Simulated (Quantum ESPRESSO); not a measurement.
# Hf(0001), 5 layers against a metal electrode: a series in the charge of the slab, part 2 of 4

Aim: how the results for Hf(0001), 5 layers against a metal electrode change with the charge of the slab.

Quantum ESPRESSO 7.5; plane-wave DFT, PBE, GBRV ultrasoft pseudopotentials.

So far. Step 2 (Relaxing cell and ions of the reference):  The last row is no step: it is a fresh SCF in the final cell with a new plane-wave basis, -0 meV from the row before.

**3. Relaxation with pw.x of the reference**

What the set-up leaves free in this member is relaxed.

System of this step: Hf(0001), 5 layers. The cell holds 5 atoms: 5 Hf. Its edges and angles: a = 3.209 Å, b = 3.209 Å, c = 25.166 Å, α = 90.0°, β = 90.0°, γ = 60.0°. It derives from Hf. Vacuum lies along c.

The input, ref.relax.in:

```
&control
  prefix = 'ref.relax'
  outdir = './out'
  pseudo_dir = './pseudo'
  nstep = 40
  forc_conv_thr = 0.001
  calculation = 'relax'
/
&system
  ibrav = 0
  nat = 5
  ntyp = 1
  ecutwfc = 40
  ecutrho = 200
  occupations = 'smearing'
  smearing = 'mv'
  degauss = 0.02
/
&electrons
  conv_thr = 1e-08
  mixing_beta = 0.4
  electron_maxstep = 120
  mixing_mode = 'local-TF'
/
&ions
/
ATOMIC_SPECIES
  Hf  178.4900  hf_pbe_v1.uspp.F.UPF
CELL_PARAMETERS angstrom
  3.20854030100000 0.00000000000000 0.00000000000000
  1.60427015050000 2.77867740973217 0.00000000000000
  0.00000000000000 0.00000000000000 25.16570883125189
ATOMIC_POSITIONS crystal
  Hf  0.000000000000 0.000000000000 0.298509838884
  Hf  0.666666666700 0.666666666700 0.399254919442
  Hf  0.000000000000 0.000000000000 0.500000000000 0 0 0
  Hf  0.666666666700 0.666666666700 0.600745080558
  Hf  0.000000000000 0.000000000000 0.701490161116
K_POINTS automatic
  12 12 1 0 0 0
```

The run is started by

```console
> OMP_NUM_THREADS=1 mpirun -n 4 pw.x -nk 4 -in ref.relax.in > ref.relax.out
```

The program printed:

```text
[banner, memory and clock lines left out]
Program PWSCF v.7.5 starts

          URL

     Message from routine setup:
     using ibrav=0 with symmetry is DISCOURAGED, use correct ibrav instead

     G-vector sticks info

     bravais-lattice index     =            0
     lattice parameter (alat)  =       6.0633  a.u.
     unit-cell volume          =    1514.0890 (a.u.)^3
     number of atoms/cell      =            5
     number of atomic types    =            1
     number of electrons       =        60.00
     number of Kohn-Sham states=           36
     kinetic-energy cutoff     =      40.0000  Ry
     charge density cutoff     =     200.0000  Ry
     scf convergence threshold =      1.0E-08
     mixing beta               =       0.4000
     number of iterations used =            8  local-TF  mixing
     energy convergence thresh.=      1.0E-04
     force convergence thresh. =      1.0E-03
     Exchange-correlation= SLA  PW   PBE  PBE
                           (   1   4   3   4   0   0   0)
     nstep                     =           40

     celldm(1)=   6.063262  celldm(2)=   0.000000  celldm(3)=   0.000000
     celldm(4)=   0.000000  celldm(5)=   0.000000  celldm(6)=   0.000000

     crystal axes: (cart. coord. in units of alat)
               a(1) = (   1.000000   0.000000   0.000000 )
               a(2) = (   0.500000   0.866025   0.000000 )
               a(3) = (   0.000000   0.000000   7.843351 )

     reciprocal axes: (cart. coord. in units 2 pi/alat)
               b(1) = (  1.000000 -0.577350  0.000000 )
               b(2) = (  0.000000  1.154701  0.000000 )
               b(3) = (  0.000000  0.000000  0.127497 )

     PseudoPot. # 1 for Hf read from file:
     ./pseudo/hf_pbe_v1.uspp.F.UPF
     Pseudo is Ultrasoft + core correction, Zval = 12.0
     Generated by new atomic code, or converted to UPF format
     Using radial grid of  921 points,  8 beta functions with:
                l(1) =   0
                l(2) =   0
                l(3) =   0
                l(4) =   1
                l(5) =   1
                l(6) =   2
                l(7) =   2
                l(8) =   3
     Q(r) pseudized with  6 coefficients,  rinner =    1.200   1.200   1.200
                                                       1.200   1.200   1.200
                                                       1.200

     atomic species   valence    mass     pseudopotential
     Hf               12.00   178.49000     Hf( 1.00)

     12 Sym. Ops. (no inversion) found

   Cartesian axes

     site n.     atom                  positions (alat units)
         1        Hf     tau(   1) = (   0.0000000   0.0000000   2.3413175  )
         2        Hf     tau(   2) = (   1.0000000   0.5773503   3.1314966  )
         3        Hf     tau(   3) = (   0.0000000   0.0000000   3.9216757  )
         4        Hf     tau(   4) = (   1.0000000   0.5773503   4.7118547  )
         5        Hf     tau(   5) = (   0.0000000   0.0000000   5.5020338  )

     number of k points=    19  Marzari-Vanderbilt smearing, width (Ry)=  0.0200
                       cart. coord. in units 2pi/alat
        k(    1) = (   0.0000000   0.0000000   0.0000000), wk =   0.0138889
        k(    2) = (   0.0000000   0.0962250   0.0000000), wk =   0.0833333
        k(    3) = (   0.0000000   0.1924501   0.0000000), wk =   0.0833333
        k(    4) = (   0.0000000   0.2886751   0.0000000), wk =   0.0833333
        k(    5) = (   0.0000000   0.3849002   0.0000000), wk =   0.0833333
        k(    6) = (   0.0000000   0.4811252   0.0000000), wk =   0.0833333
        k(    7) = (   0.0000000  -0.5773503   0.0000000), wk =   0.0416667
        k(    8) = (   0.0833333   0.1443376   0.0000000), wk =   0.0833333
        k(    9) = (   0.0833333   0.2405626   0.0000000), wk =   0.1666667
        k(   10) = (   0.0833333   0.3367877   0.0000000), wk =   0.1666667
        k(   11) = (   0.0833333   0.4330127   0.0000000), wk =   0.1666667
        k(   12) = (   0.0833333  -0.6254628   0.0000000), wk =   0.1666667
        k(   13) = (   0.1666667   0.2886751   0.0000000), wk =   0.0833333
        k(   14) = (   0.1666667   0.3849002   0.0000000), wk =   0.1666667
        k(   15) = (   0.1666667  -0.6735753   0.0000000), wk =   0.1666667
        k(   16) = (   0.1666667  -0.5773503   0.0000000), wk =   0.0833333
        k(   17) = (   0.2500000  -0.7216878   0.0000000), wk =   0.0833333
        k(   18) = (   0.2500000  -0.6254628   0.0000000), wk =   0.1666667
        k(   19) = (   0.3333333  -0.5773503   0.0000000), wk =   0.0277778

     Dense  grid:    72461 G-vectors     FFT dimensions: (  27,  27, 216)

     Smooth grid:    51719 G-vectors     FFT dimensions: (  25,  25, 192)

     Check: negative core charge=   -0.000020

     Initial potential from superposition of free atoms

     starting charge      50.0000, renormalised to      60.0000

     negative rho (up, down):  6.359E-01 0.000E+00
     Starting wfcs are   65 randomized atomic wfcs

     per-process dynamical memory:    70.2 Mb

     Self-consistent Calculation

     iteration #  1     ecut=    40.00 Ry     beta= 0.40
     Davidson diagonalization with overlap
     ethr =  1.00E-02,  avg # of iterations =  6.6

     negative rho (up, down):  5.799E-01 0.000E+00

     total energy              =    -794.45737552 Ry
     estimated scf accuracy    <      86.81350282 Ry

     iteration #  2     ecut=    40.00 Ry     beta= 0.40
     Davidson diagonalization with overlap
     ethr =  1.00E-02,  avg # of iterations =  4.0

     negative rho (up, down):  4.956E-01 0.000E+00

     total energy              =    -796.44135841 Ry
     estimated scf accuracy    <       7.24548456 Ry

     iteration #  3     ecut=    40.00 Ry     beta= 0.40
     Davidson diagonalization with overlap
     ethr =  1.00E-02,  avg # of iterations =  1.2

     negative rho (up, down):  4.601E-01 0.000E+00

     total energy              =    -793.94611965 Ry
     estimated scf accuracy    <       3.84468596 Ry

     iteration #  4     ecut=    40.00 Ry     beta= 0.40
     Davidson diagonalization with overlap
     ethr =  6.41E-03,  avg # of iterations =  2.3

     negative rho (up, down):  4.587E-01 0.000E+00

     total energy              =    -794.68235741 Ry
     estimated scf accuracy    <       0.25410600 Ry

     iteration #  5     ecut=    40.00 Ry     beta= 0.40
     Davidson diagonalization with overlap
     c_bands:  2 eigenvalues not converged
     ethr =  4.24E-04,  avg # of iterations =  8.1

     negative rho (up, down):  4.996E-01 0.000E+00

     total energy              =    -794.69789560 Ry
[...]
-24.9991 -24.9906 -24.9756 -24.9704   1.3648   1.7607   2.4220   3.1091
     3.7023   3.9369   4.0649   4.2567   4.4697   4.7243   4.7649   5.5444
     5.7475   6.0977   6.3950   6.6359

          k = 0.1667-0.6736 0.0000 (  6495 PWs)   bands (ev):

   -56.8069 -56.8069 -56.5622 -56.4319 -56.4316 -25.7082 -25.7061 -25.6316
   -25.6267 -25.4616 -25.4282 -25.3993 -25.3650 -25.2462 -25.1620 -25.1576
   -25.0284 -25.0207 -25.0018 -24.9804   2.1703   2.3341   2.7052   3.0209
     3.4071   3.7935   4.0186   4.2158   4.5889   5.0095   5.2296   5.6581
     5.6923   5.9399   6.3249   6.3587

          k = 0.1667-0.5774 0.0000 (  6484 PWs)   bands (ev):

   -56.8048 -56.8048 -56.5601 -56.4300 -56.4298 -25.7277 -25.7268 -25.6374
   -25.6329 -25.4786 -25.4311 -25.4149 -25.3686 -25.2636 -25.1752 -25.1647
   -25.0400 -25.0316 -25.0122 -24.9840   2.4336   2.5123   2.8865   2.9562
     3.2211   3.7515   4.0256   4.2253   4.5819   5.0780   5.5093   5.6301
     5.7577   5.8562   6.3316   6.3492

          k = 0.2500-0.7217 0.0000 (  6516 PWs)   bands (ev):

   -56.8069 -56.8069 -56.5622 -56.4319 -56.4316 -25.6806 -25.6758 -25.6172
   -25.6075 -25.4780 -25.4686 -25.3972 -25.3562 -25.2430 -25.1743 -25.1605
   -25.0512 -25.0386 -25.0052 -24.9782   2.2893   2.5181   2.9010   3.2406
     3.8278   3.9489   4.0494   4.3725   4.4493   4.7101   4.8638   5.3581
     5.6012   5.7701   6.1745   6.3243

          k = 0.2500-0.6255 0.0000 (  6522 PWs)   bands (ev):

   -56.8036 -56.8036 -56.5589 -56.4289 -56.4288 -25.6787 -25.6752 -25.6192
   -25.6090 -25.5219 -25.5134 -25.4113 -25.3469 -25.2883 -25.1920 -25.1864
   -25.0947 -25.0541 -25.0272 -24.9812   2.9314   3.0112   3.2533   3.2780
     3.7300   3.9195   3.9516   4.2405   4.4915   4.9312   5.2061   5.4126
     5.4895   5.6221   5.9149   6.0150

          k = 0.3333-0.5774 0.0000 (  6528 PWs)   bands (ev):

   -56.8024 -56.8024 -56.5577 -56.4278 -56.4278 -25.6309 -25.6233 -25.6111
   -25.5982 -25.5895 -25.5879 -25.3682 -25.3530 -25.3325 -25.2088 -25.1709
   -25.1485 -25.0567 -25.0402 -24.9811   3.3594   3.5202   3.5259   3.5361
     3.6275   3.8451   3.9842   4.1332   4.1633   5.1571   5.3204   5.3713
     5.4392   5.4521   5.6749   5.8012

     the Fermi energy is     5.2597 ev

!    total energy              =    -794.67982228 Ry
     estimated scf accuracy    <          2.1E-11 Ry
     smearing contrib. (-TS)   =      -0.00060493 Ry
     internal energy E=F+TS    =    -794.67921735 Ry

     The total energy is F=E-TS. E is the sum of the following terms:
     one-electron contribution =   -2974.23506422 Ry
     hartree contribution      =    1487.60753473 Ry
     xc contribution           =    -378.39634167 Ry
     ewald contribution        =    1070.34465381 Ry

     convergence has been achieved in  13 iterations

     negative rho (up, down):  5.484E-01 0.000E+00

     Forces acting on atoms (cartesian axes, Ry/au):

     atom    1 type  1   force =    -0.00000000    0.00000000    0.00223479
     atom    2 type  1   force =     0.00000000   -0.00000000    0.00126979
     atom    3 type  1   force =     0.00000000    0.00000000    0.00000000
     atom    4 type  1   force =    -0.00000000    0.00000000   -0.00126979
     atom    5 type  1   force =    -0.00000000    0.00000000   -0.00223479

     Total force =     0.003635     Total SCF correction =     0.000015
     Energy error            =      2.0E-05 Ry
     Gradient error          =      2.2E-03 Ry/Bohr

     number of scf cycles    =   7
     number of bfgs steps    =   6

     energy             old  =    -794.6798018836 Ry
     energy             new  =    -794.6798222848 Ry

     CASE: energy            _new < energy            _old

     WARNING: bfgs curvature condition failed, Theta= 0.942
     new trust radius        =       0.0044736723 bohr
     new conv_thr            =            1.0E-10 Ry

ATOMIC_POSITIONS (crystal)
Hf              -0.0000000000        0.0000000000        0.3015662010
Hf               0.6666666667        0.6666666667        0.3963053025
Hf               0.0000000000        0.0000000000        0.5000000000    0   0   0
Hf               0.6666666667        0.6666666667        0.6036946975
Hf               0.0000000000        0.0000000000        0.6984337990

     XML data file
     NEW-OLD atomic charge density approx. for the potential

     Check: negative core charge=   -0.000019

     negative rho (up, down):  5.483E-01 0.000E+00

     per-process dynamical memory:    96.5 Mb

     Self-consistent Calculation

     iteration #  1     ecut=    40.00 Ry     beta= 0.40
     Davidson diagonalization with overlap
     ethr =  1.00E-06,  avg # of iterations =  6.1

     negative rho (up, down):  5.483E-01 0.000E+00

     total energy              =    -794.67937529 Ry
     estimated scf accuracy    <       0.04774803 Ry

     iteration #  2     ecut=    40.00 Ry     beta= 0.40
     Davidson diagonalization with overlap
     ethr =  7.96E-05,  avg # of iterations =  1.0

     negative rho (up, down):  5.483E-01 0.000E+00

     total energy              =    -794.67973643 Ry
     estimated scf accuracy    <       0.00394742 Ry

     iteration #  3     ecut=    40.00 Ry     beta= 0.40
     Davidson diagonalization with overlap
     ethr =  6.58E-06,  avg # of iterations =  1.6

     negative rho (up, down):  5.483E-01 0.000E+00

     total energy              =    -794.67983398 Ry
     estimated scf accuracy    <       0.00004797 Ry

     iteration #  4     ecut=    40.00 Ry     beta= 0.40
     Davidson diagonalization with overlap
     ethr =  8.00E-08,  avg # of iterations =  5.6

     negative rho (up, down):  5.483E-01 0.000E+00

     total energy              =    -794.67985266 Ry
     estimated scf accuracy    <       0.00001857 Ry

     iteration #  5     ecut=    40.00 Ry     beta= 0.40
     Davidson diagonalization with overlap
     ethr =  3.09E-08,  avg # of iterations =  1.4

     negative rho (up, down):  5.483E-01 0.000E+00

     total energy              =    -794.67984915 Ry
     estimated scf accuracy    <       0.00001609 Ry

     iteration #  6     ecut=    40.00 Ry     beta= 0.40
     Davidson diagonalization with overlap
     ethr =  2.68E-08,  avg # of iterations =  2.5

     negative rho (up, down):  5.483E-01 0.000E+00

     total energy              =    -794.67984926 Ry
     estimated scf accuracy    <       0.00000720 Ry

     iteration #  7     ecut=    40.00 Ry     beta= 0.40
     Davidson diagonalization with overlap
     ethr =  1.20E-08,  avg # of iterations =  1.8

     negative rho (up, down):  5.483E-01 0.000E+00

     total energy              =    -794.67984899 Ry
     estimated scf accuracy    <       0.00001160 Ry

     iteration #  8     ecut=    40.00 Ry     beta= 0.40
     Davidson diagonalization with overlap
     ethr =  1.20E-08,  avg # of iterations =  1.7

     negative rho (up, down):  5.483E-01 0.000E+00

     total energy              =    -794.67984936 Ry
     estimated scf accuracy    <       0.00000015 Ry

     iteration #  9     ecut=    40.00 Ry     beta= 0.40
     Davidson diagonalization with overlap
     ethr =  2.54E-10,  avg # of iterations =  5.2

     negative rho (up, down):  5.483E-01 0.000E+00

     total energy              =    -794.67984936 Ry
     estimated scf accuracy    <       0.00000042 Ry

     iteration # 10     ecut=    40.00 Ry     beta= 0.40
     Davidson diagonalization with overlap
     ethr =  2.54E-10,  avg # of iterations =  2.4

     negative rho (up, down):  5.483E-01 0.000E+00

     total energy              =    -794.67984937 Ry
     estimated scf accuracy    <       0.00000002 Ry

     iteration # 11     ecut=    40.00 Ry     beta= 0.40
     Davidson diagonalization with overlap
     ethr =  3.59E-11,  avg # of iterations =  4.5

     negative rho (up, down):  5.483E-01 0.000E+00

     total energy              =    -794.67984937 Ry
     estimated scf accuracy    <       0.00000005 Ry

     iteration # 12     ecut=    40.00 Ry     beta= 0.40
     Davidson diagonalization with overlap
     ethr =  3.59E-11,  avg # of iterations =  1.0
```

The job ended after 5.4 min (4 MPI ranks of Intel Xeon Platinum 8375C at 2.90GHz (Ice Lake), shared host; peak memory 0.93 GiB; 22 min of CPU time).

Relaxation path:

```csv
step,energy less that of the first step (eV),largest force (eV/Å)
1,0.0000,0.7282
2,-0.0346,0.6006
3,-0.0656,0.4536
4,-0.0975,0.2467
5,-0.1084,0.0957
6,-0.1089,0.0536
7,-0.1092,0.0575
8,-0.1096,0.0563
9,-0.1101,0.0495
10,-0.1106,0.0357
11,-0.1110,0.0131
```

The atoms that moved most (Å):

```csv
atom,dx,dy,dz,length
Hf5,0.000,0.000,-0.094,0.094
Hf1,0.000,0.000,0.094,0.094
Hf4,0.000,0.000,0.062,0.062
Hf2,0.000,0.000,-0.062,0.062
```

The relaxed structure:

```xyz
5
Lattice="3.2085 0.0000 0.0000 1.6043 2.7787 0.0000 0.0000 0.0000 25.1657" Properties=species:S:1:pos:R:3
Hf    0.0000    0.0000    7.6060
Hf    3.2085    1.8525    9.9854
Hf    0.0000    0.0000   12.5829
Hf    3.2085    1.8525   15.1803
Hf    0.0000    0.0000   17.5597
```

The relaxation lowers the energy by 22 meV an atom. On the free atoms the largest force ends at 0.013 eV/Å.

This step gave:

- free energy: -10812.1716 eV
- Fermi energy: 5.256 eV

[end of part 2 of 4]

[Logs are printed without paths, hosts, clocks, repeated set-up lines and the standing remarks that a program may print on its own settings, such as how far it seeks lower states.]

[Hosts, paths, dates, database ids (printed as entryN), source tags and the programs' standing remarks are cut or masked in the printed files.]

[Maps of the electrostatic potential energy from the unnamed code leave out the sawtooth potential of an applied field or a dipole correction, so their vacuum need not be flat; planar profiles and work functions include it.]
